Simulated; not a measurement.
# Cl on Ir(111): change of the work function, part 2 of 4

Wanted: Δφ(θ) for Cl/Ir(111), starting from the fcc site.

Plane-wave DFT, PBE, built-in PAW.

So far, work function, upper face (eV): step 2 (the clean slab) 5.49.

**3. The covered slab, k-mesh 4×4×1, coverage 0.111 ML**

System of this step: Cl/Ir(111). The cell holds 37 atoms: 36 Ir and 1 Cl. Its edges and angles: a = 8.146 Å, b = 8.146 Å, c = 26.586 Å, α = 90.0°, β = 90.0°, γ = 60.0°. Vacuum lies along c.

The clean slab as it ended is repeated in the plane and the adsorbate is set on one face; the cell's size fixes the coverage, and the k-mesh shrinks with it to keep the sampling density about even. Adsorbate and upper layers relax, since the dipole depends on the height.

input.yaml

```yaml
crystal:
  lattice:
    - [8.1458701194, 0.0, 0.0]
    - [4.0729350597, 7.0545304593, 0.0]
    - [0.0, 0.0, 26.5864129145]
  atoms:
    - { symbol: Ir, position: [0.0, 0.0, 0.3385187776] }
    - { symbol: Ir, position: [0.1111111111, 0.1111111111, 0.4219081781] }
    - { symbol: Ir, position: [0.2222222222, 0.2222222222, 0.5052005027] }
    - { symbol: Ir, position: [0.0, 0.0, 0.5880929831] }
    - { symbol: Ir, position: [0.0, 0.3333333333, 0.3385187776] }
    - { symbol: Ir, position: [0.1111111111, 0.4444444444, 0.4219081781] }
    - { symbol: Ir, position: [0.2222222222, 0.5555555556, 0.5052005027] }
    - { symbol: Ir, position: [0.0, 0.3333333333, 0.5880929831] }
    - { symbol: Ir, position: [0.0, 0.6666666667, 0.3385187776] }
    - { symbol: Ir, position: [0.1111111111, 0.7777777778, 0.4219081781] }
    - { symbol: Ir, position: [0.2222222222, 0.8888888889, 0.5052005027] }
    - { symbol: Ir, position: [0.0, 0.6666666667, 0.5880929831] }
    - { symbol: Ir, position: [0.3333333333, 0.0, 0.3385187776] }
    - { symbol: Ir, position: [0.4444444444, 0.1111111111, 0.4219081781] }
    - { symbol: Ir, position: [0.5555555556, 0.2222222222, 0.5052005027] }
    - { symbol: Ir, position: [0.3333333333, 0.0, 0.5880929831] }
    - { symbol: Ir, position: [0.3333333333, 0.3333333333, 0.3385187776] }
    - { symbol: Ir, position: [0.4444444444, 0.4444444444, 0.4219081781] }
    - { symbol: Ir, position: [0.5555555556, 0.5555555556, 0.5052005027] }
    - { symbol: Ir, position: [0.3333333333, 0.3333333333, 0.5880929831] }
    - { symbol: Ir, position: [0.3333333333, 0.6666666667, 0.3385187776] }
    - { symbol: Ir, position: [0.4444444444, 0.7777777778, 0.4219081781] }
    - { symbol: Ir, position: [0.5555555556, 0.8888888889, 0.5052005027] }
    - { symbol: Ir, position: [0.3333333333, 0.6666666667, 0.5880929831] }
    - { symbol: Ir, position: [0.6666666667, 0.0, 0.3385187776] }
    - { symbol: Ir, position: [0.7777777778, 0.1111111111, 0.4219081781] }
    - { symbol: Ir, position: [0.8888888889, 0.2222222222, 0.5052005027] }
    - { symbol: Ir, position: [0.6666666667, 0.0, 0.5880929831] }
    - { symbol: Ir, position: [0.6666666667, 0.3333333333, 0.3385187776] }
    - { symbol: Ir, position: [0.7777777778, 0.4444444444, 0.4219081781] }
    - { symbol: Ir, position: [0.8888888889, 0.5555555556, 0.5052005027] }
    - { symbol: Ir, position: [0.6666666667, 0.3333333333, 0.5880929831] }
    - { symbol: Ir, position: [0.6666666667, 0.6666666667, 0.3385187776] }
    - { symbol: Ir, position: [0.7777777778, 0.7777777778, 0.4219081781] }
    - { symbol: Ir, position: [0.8888888889, 0.8888888889, 0.5052005027] }
    - { symbol: Ir, position: [0.6666666667, 0.6666666667, 0.5880929831] }
    - { symbol: Cl, position: [0.1111111111, 0.1111111111, 0.6614812224] }
kpoints:
  mp_grid: { grid: [4, 4, 1] }
hamiltonian:
  xc: pbe
scf:
  occupations: { method: fermi_dirac, width: 0.1 }
  convergence: { dr2_threshold: 1.0e-08 }
efield:
  axis: 3
  dipole_correction: true
  ramp_position: 0.97
  ramp_width: 0.06
relax:
  f_tol: 0.02
  max_steps: 60
  constraints:
    - { sites: [0, 1, 4, 5, 8, 9, 12, 13, 16, 17, 20, 21, 24, 25, 28, 29, 32, 33] }
output:
  write_potential: true
  write_density: true
  volumetric_format: npy
```

The run is started by

```
dft run input.yaml --threads 4 --pin off --max-ram 16384MiB --backend cpu --events-out ev --progress --plain --runs-dir out
```

Numbers of over 12 decimals in the logs are rounded to 6 here.

The program printed:

```text
[...]
Crystal: 37 atoms, lattice volume = 1527.796 Å³
Basis set: ecut = 420 eV, 29843 PW (Γ), exchange–correlation on 120×120×360 points (8 copies of the dense FFT grid, shifted against one another)
Bands: 372, of which v1, the nominal top of the filled ones, is band 310 counted from 1 (309 counted from 0)
Symmetry: 6 space group operations
[...]
k-points: 4 of 16 (time reversal used)
[...]
SCF iter   1: F=—  HF=-430736.573327 eV  |F-HF|=—  |Δ(HF+E_count)|=         —  Δρ=6.42e-3  dr2=3.54e0  ethr=1.77e-3  p=0.129 e·Å  D=1.53e-2 V/Å  ΔV_dip=-0.41 eV  dr2_dipole=8.14e-4  V_vac-E_F(+/−)=4.79/5.20 eV  ⟨swp⟩=7.2  Hψ=6250  notcnv=0  defer=42
[...]
SCF iter  10: F=-430736.504415 eV  HF=-430736.504415 eV  |F-HF|=3.59e-8  |Δ(HF+E_count)|=   4.10e-8  Δρ=4.29e-7  dr2=3.43e-9  ethr=1.62e-12  p=0.108 e·Å  D=1.28e-2 V/Å  ΔV_dip=-0.34 eV  dr2_dipole=4.87e-12  V_vac-E_F(+/−)=5.17/5.51 eV  ⟨swp⟩=10.0  Hψ=10660  notcnv=0
SCF 1 converged in 10 iterations: F = -430736.504415 eV  dr2 = 3.43e-9
[...]
relax step   1: F+E_penalty+E_count = -430736.50441492 eV  Δ(F+E_penalty+E_count) = +0.000e0 eV  max|allowed force component| = 9.669e-1 eV/Å  Δτ_max = 0.0000 Å  (10 SCF iters, accepted)
[...]
SCF iter   9: F=-430736.588775 eV  HF=-430736.588775 eV  |F-HF|=8.20e-8  |Δ(HF+E_count)|=   1.49e-7  Δρ=7.09e-7  dr2=7.89e-9  ethr=1.62e-12  p=0.098 e·Å  D=1.16e-2 V/Å  ΔV_dip=-0.31 eV  dr2_dipole=2.05e-10  V_vac-E_F(+/−)=5.20/5.51 eV  ⟨swp⟩=10.8  Hψ=10696  notcnv=0
SCF 2 converged in 9 iterations: F = -430736.588775 eV  dr2 = 7.89e-9
[...]
relax step   2: F+E_penalty+E_count = -430736.58877539 eV  Δ(F+E_penalty+E_count) = -8.436e-2 eV  max|allowed force component| = 4.253e-1 eV/Å  Δτ_max = 0.0773 Å  (9 SCF iters, accepted)
SCF iter   1: F=—  HF=-430736.632425 eV  |F-HF|=—  |Δ(HF+E_count)|=         —  Δρ=1.39e-3  dr2=4.13e-2  ethr=4.69e-5  p=0.098 e·Å  D=1.16e-2 V/Å  ΔV_dip=-0.31 eV  dr2_dipole=1.31e-3  V_vac-E_F(+/−)=5.20/5.51 eV  ⟨swp⟩=3.0  Hψ=2835  notcnv=0  defer=68
[...]
SCF iter   9: F=-430736.628067 eV  HF=-430736.628067 eV  |F-HF|=2.03e-8  |Δ(HF+E_count)|=   6.04e-8  Δρ=2.91e-7  dr2=1.86e-9  ethr=1.62e-12  p=0.102 e·Å  D=1.21e-2 V/Å  ΔV_dip=-0.32 eV  dr2_dipole=1.37e-11  V_vac-E_F(+/−)=5.19/5.51 eV  ⟨swp⟩=10.0  Hψ=10052  notcnv=0
SCF 3 converged in 9 iterations: F = -430736.628067 eV  dr2 = 1.86e-9
relax step   3: F+E_penalty+E_count = -430736.62806665 eV  Δ(F+E_penalty+E_count) = -3.929e-2 eV  max|allowed force component| = 3.398e-2 eV/Å  Δτ_max = 0.0265 Å  (9 SCF iters, accepted)
SCF iter   1: F=—  HF=-430736.627453 eV  |F-HF|=—  |Δ(HF+E_count)|=         —  Δρ=1.76e-4  dr2=9.60e-4  ethr=1.31e-6  p=0.102 e·Å  D=1.21e-2 V/Å  ΔV_dip=-0.32 eV  dr2_dipole=2.04e-4  V_vac-E_F(+/−)=5.19/5.51 eV  ⟨swp⟩=2.2  Hψ=2449  notcnv=0  defer=68
[...]
SCF iter   6: F=-430736.628571 eV  HF=-430736.628571 eV  |F-HF|=5.71e-8  |Δ(HF+E_count)|=   1.70e-7  Δρ=5.51e-7  dr2=5.81e-9  ethr=1.62e-12  p=0.102 e·Å  D=1.21e-2 V/Å  ΔV_dip=-0.32 eV  dr2_dipole=4.15e-11  V_vac-E_F(+/−)=5.18/5.51 eV  ⟨swp⟩=11.0  Hψ=10947  notcnv=0
SCF 4 converged in 6 iterations: F = -430736.628571 eV  dr2 = 5.81e-9
[...]
relax step   4: F+E_penalty+E_count = -430736.62857128 eV  Δ(F+E_penalty+E_count) = -5.046e-4 eV  max|allowed force component| = 1.641e-2 eV/Å  Δτ_max = 0.0049 Å  (6 SCF iters, accepted)
NSCF: frozen V_eff on 4 k-points
[...]
SCF converged after 6 iterations
Free energy (F): -430736.628571 eV
[...]
Internal energy: -430735.398072 eV  (E = F + TS)
E sigma→0 (E₀):  -430736.013321 eV
Entropy (-TS):   -1.230500 eV (-33.257 meV/atom)
Fermi energy:    5.168787 eV
Dipole field:    D = 0.012137 V/Å  (p = 0.102471 e·Å, saw-weighted, corrected)
Work function:   Φ+ = 5.1841 eV   Φ− = 5.5067 eV
[...]
--- Forces (eV/Å), atoms counted from 1 ---
  atom   1  Ir     0.02586262     0.01493179     0.10381538
  atom   2  Ir    -0.00000000     0.00000000    -0.20096122
  atom   3  Ir    -0.00078208    -0.00045153    -0.00281506
  atom   4  Ir    -0.00896310    -0.00517485     0.00991509
  atom   5  Ir     0.00000000    -0.02986359     0.10381538
  atom   6  Ir    -0.06737115     0.12695311    -0.09321980
  atom   7  Ir     0.00220424    -0.00127262     0.00200703
  atom   8  Ir    -0.00000000     0.01034969     0.00991509
  atom   9  Ir     0.09623596    -0.05556186     0.17838293
  atom  10  Ir    -0.14363019    -0.00513143    -0.09321980
  atom  11  Ir    -0.00000000     0.00090307    -0.00281506
  atom  12  Ir     0.01421240    -0.00820553    -0.00381728
  atom  13  Ir    -0.02586262     0.01493179     0.10381538
  atom  14  Ir     0.07625904    -0.12182168    -0.09321980
  atom  15  Ir     0.00000000     0.00254523     0.00200703
  atom  16  Ir     0.00896310    -0.00517485     0.00991509
  atom  17  Ir     0.00239301     0.00138160     0.11192688
  atom  18  Ir    -0.00000000     0.00000000    -0.18807354
  atom  19  Ir    -0.00220424    -0.00127262     0.00200703
  atom  20  Ir    -0.00765539    -0.00441984     0.00330041
  atom  21  Ir     0.00000000    -0.00276321     0.11192688
  atom  22  Ir     0.14363019    -0.00513143    -0.09321980
  atom  23  Ir     0.00379069    -0.00218856     0.00185309
  atom  24  Ir    -0.00000000     0.00883968     0.00330041
  atom  25  Ir     0.00000000     0.11112372     0.17838293
  atom  26  Ir    -0.07625904    -0.12182168    -0.09321980
  atom  27  Ir     0.00078208    -0.00045153    -0.00281506
  atom  28  Ir    -0.00000000     0.01641106    -0.00381728
  atom  29  Ir    -0.00239301     0.00138160     0.11192688
  atom  30  Ir     0.06737115     0.12695311    -0.09321980
  atom  31  Ir    -0.00000000     0.00437712     0.00185309
  atom  32  Ir     0.00765539    -0.00441984     0.00330041
  atom  33  Ir    -0.09623596    -0.05556186     0.17838293
  atom  34  Ir    -0.00000000     0.00000000    -0.25504961
  atom  35  Ir    -0.00379069    -0.00218856     0.00185309
  atom  36  Ir    -0.01421240    -0.00820553    -0.00381728
  atom  37  Cl     0.00000000     0.00000000    -0.01027442
  max |Σ_I F_I| component: 2.79e-5 eV/Å
--- Band table (eV) ---
  k-point 0: bands = [... 306 lower, 4.9164, 5.0066, 5.0066, 5.0565, 5.1295, 5.1518, 5.1518, 5.1581, ... 58 higher]
  k-point 1: bands = [... 306 lower, 4.8719, 5.0836, 5.1020, 5.1967, 5.2340, 5.2507, 5.2765, 5.3460, ... 58 higher]
  k-point 2: bands = [... 306 lower, 4.9119, 5.0216, 5.2149, 5.2189, 5.2620, 5.2635, 5.2855, 5.2970, ... 58 higher]
  k-point 3: bands = [... 306 lower, 4.9747, 5.1331, 5.2209, 5.3029, 5.3598, 5.4427, 5.4645, 5.5149, ... 58 higher]
--- Relaxed structure (4 steps of the walk, 4 accepted, 0 SCFs on fresh bases) ---
  F+E_penalty+E_count = -430736.62857128 eV   max|allowed force component| = 1.641e-2 eV/Å
  atoms:
    - { symbol: Ir, position: [1.1111113280699722e-11, 1.1111113280699718e-11, 0.3385187776] }
    - { symbol: Ir, position: [0.111111, 0.111111, 0.4219081781] }
    - { symbol: Ir, position: [0.221987, 0.221987, 0.505015] }
    - { symbol: Ir, position: [-0.00365074, -0.00365074, 0.588990] }
    - { symbol: Ir, position: [1.1111084274872951e-11, 0.333333, 0.3385187776] }
    - { symbol: Ir, position: [0.111111, 0.444444, 0.4219081781] }
    - { symbol: Ir, position: [0.222160, 0.555587, 0.504938] }
    - { symbol: Ir, position: [-0.00365074, 0.340635, 0.588990] }
    - { symbol: Ir, position: [-2.2222224060897133e-11, 0.666667, 0.3385187776] }
    - { symbol: Ir, position: [0.111111, 0.777778, 0.4219081781] }
    - { symbol: Ir, position: [0.221987, 0.889359, 0.505015] }
    - { symbol: Ir, position: [0.000696086, 0.666319, 0.587958] }
    - { symbol: Ir, position: [0.333333, 1.1111113280699718e-11, 0.3385187776] }
    - { symbol: Ir, position: [0.444444, 0.111111, 0.4219081781] }
    - { symbol: Ir, position: [0.555587, 0.222160, 0.504938] }
    - { symbol: Ir, position: [0.340635, -0.00365074, 0.588990] }
    - { symbol: Ir, position: [0.333333, 0.333333, 0.3385187776] }
    - { symbol: Ir, position: [0.444444, 0.444444, 0.4219081781] }
    - { symbol: Ir, position: [0.555587, 0.555587, 0.504938] }
    - { symbol: Ir, position: [0.335070, 0.335070, 0.587673] }
    - { symbol: Ir, position: [0.333333, 0.666667, 0.3385187776] }
    - { symbol: Ir, position: [0.444444, 0.777778, 0.4219081781] }
    - { symbol: Ir, position: [0.552691, 0.890321, 0.506138] }
    - { symbol: Ir, position: [0.335070, 0.663193, 0.587673] }
    - { symbol: Ir, position: [0.666667, -2.2222204306928896e-11, 0.3385187776] }
    - { symbol: Ir, position: [0.777778, 0.111111, 0.4219081781] }
    - { symbol: Ir, position: [0.889359, 0.221987, 0.505015] }
    - { symbol: Ir, position: [0.666319, 0.000696086, 0.587958] }
    - { symbol: Ir, position: [0.666667, 0.333333, 0.3385187776] }
    - { symbol: Ir, position: [0.777778, 0.444444, 0.4219081781] }
    - { symbol: Ir, position: [0.890321, 0.552691, 0.506138] }
    - { symbol: Ir, position: [0.663193, 0.335070, 0.587673] }
    - { symbol: Ir, position: [0.666667, 0.666667, 0.3385187776] }
    - { symbol: Ir, position: [0.777778, 0.777778, 0.4219081781] }
    - { symbol: Ir, position: [0.890321, 0.890321, 0.506138] }
    - { symbol: Ir, position: [0.666319, 0.666319, 0.587958] }
    - { symbol: Cl, position: [0.111111, 0.111111, 0.661375] }
```

Wall time 7.9 min (4 threads of Arm Neoverse V1, shared host); peak memory 9.5 GiB.

This run has no spin polarisation although its electron count is odd.

Step by step:

```csv
step,energy less that of the first step (eV),largest force component (eV/Å)
1,0.0000,0.9669
2,-0.0844,0.4253
3,-0.1237,0.0340
4,-0.1242,0.0164
```

Forces are held to the 6 operations that the run works with; a distortion that breaks them can't arise in this run.

The atoms that moved most (Å):

```csv
atom,dx,dy,dz,length
Ir4,-0.045,-0.026,0.024,0.057
Ir8,0.000,0.052,0.024,0.057
Ir16,0.045,-0.026,0.024,0.057
Ir23,-0.018,0.010,0.025,0.032
Ir31,0.000,-0.020,0.025,0.032
Ir35,0.018,0.010,0.025,0.032
Ir32,-0.021,0.012,-0.011,0.027
Ir24,0.000,-0.025,-0.011,0.027
```

The relaxed structure:

```cif
data_structure
_symmetry_space_group_name_H-M 'P 1'
_symmetry_Int_Tables_number 1
_cell_length_a 8.1459
_cell_length_b 8.1459
_cell_length_c 26.5864
_cell_angle_alpha 90.000
_cell_angle_beta 90.000
_cell_angle_gamma 60.000
_cell_volume 1527.80
loop_
_atom_site_label
_atom_site_type_symbol
_atom_site_fract_x
_atom_site_fract_y
_atom_site_fract_z
_atom_site_occupancy
Ir1 Ir 0.00000 0.00000 0.33852 1
Ir2 Ir 0.11111 0.11111 0.42191 1
Ir3 Ir 0.22199 0.22199 0.50502 1
Ir4 Ir 0.99635 0.99635 0.58899 1
Ir5 Ir 0.00000 0.33333 0.33852 1
Ir6 Ir 0.11111 0.44444 0.42191 1
Ir7 Ir 0.22216 0.55559 0.50494 1
Ir8 Ir 0.99635 0.34063 0.58899 1
Ir9 Ir 0.00000 0.66667 0.33852 1
Ir10 Ir 0.11111 0.77778 0.42191 1
Ir11 Ir 0.22199 0.88936 0.50502 1
Ir12 Ir 0.00070 0.66632 0.58796 1
Ir13 Ir 0.33333 0.00000 0.33852 1
Ir14 Ir 0.44444 0.11111 0.42191 1
Ir15 Ir 0.55559 0.22216 0.50494 1
Ir16 Ir 0.34063 0.99635 0.58899 1
Ir17 Ir 0.33333 0.33333 0.33852 1
Ir18 Ir 0.44444 0.44444 0.42191 1
Ir19 Ir 0.55559 0.55559 0.50494 1
Ir20 Ir 0.33507 0.33507 0.58767 1
Ir21 Ir 0.33333 0.66667 0.33852 1
Ir22 Ir 0.44444 0.77778 0.42191 1
Ir23 Ir 0.55269 0.89032 0.50614 1
Ir24 Ir 0.33507 0.66319 0.58767 1
Ir25 Ir 0.66667 0.00000 0.33852 1
Ir26 Ir 0.77778 0.11111 0.42191 1
Ir27 Ir 0.88936 0.22199 0.50502 1
Ir28 Ir 0.66632 0.00070 0.58796 1
Ir29 Ir 0.66667 0.33333 0.33852 1
Ir30 Ir 0.77778 0.44444 0.42191 1
Ir31 Ir 0.89032 0.55269 0.50614 1
Ir32 Ir 0.66319 0.33507 0.58767 1
Ir33 Ir 0.66667 0.66667 0.33852 1
Ir34 Ir 0.77778 0.77778 0.42191 1
Ir35 Ir 0.89032 0.89032 0.50614 1
Ir36 Ir 0.66632 0.66632 0.58796 1
Cl37 Cl 0.11111 0.11111 0.66138 1
```

This step gave:

* energy at zero smearing: -430736.0133 eV
* work function, upper face: 5.184 eV
* work function, lower face: 5.507 eV
* dipole along the normal: 0.1025 e·Å
* step between the vacuum levels: -0.3227 eV

Running mean over 2.217 Å of the planar mean; the ramp of the sawtooth is left out. Table of electron's electrostatic potential energy less the Fermi level by z:

```csv
z (Å),electron's electrostatic potential energy less the Fermi level (eV)
3.5,5.51
4.0,5.51
4.5,5.51
5.0,5.50
5.5,5.49
6.0,5.43
6.5,5.20
7.0,4.27
7.5,0.799
8.0,-5.49
8.5,-10.8
9.0,-12.7
9.5,-13.1
10.0,-13.3
10.5,-13.4
11.0,-13.5
11.5,-13.6
12.0,-13.6
12.5,-13.6
13.0,-13.6
13.5,-13.6
14.0,-13.6
14.5,-13.6
15.0,-13.4
15.5,-13.1
16.0,-12.0
16.5,-8.00
17.0,-1.97
17.5,2.30
18.0,3.72
18.5,4.34
19.0,4.85
19.5,5.12
20.0,5.17
20.5,5.18
21.0,5.18
21.5,5.18
22.0,5.18
22.5,5.18
23.0,5.18
```

The relaxation took 4 steps and lowered the energy by 0.12 eV; the largest force on the free atoms ends at 0.016 eV/Å.

The covered face has 5.18 eV, -0.30 eV against the clean one; the bare back face has moved by +0.01 eV, a measure of how thin the slab is.

[end of part 2 of 4]

[Logs are printed without paths, hosts, clocks, repeated set-up lines and the standing remarks that a program may print on its own settings, such as how far it seeks lower states.]

[Hosts, paths, dates, database ids (printed as entryN), source tags and the programs' standing remarks are cut or masked in the printed files.]

[Maps of the electrostatic potential energy from the program leave out the sawtooth potential of an applied field or a dipole correction, so their vacuum need not be flat; planar profiles and work functions include it.]
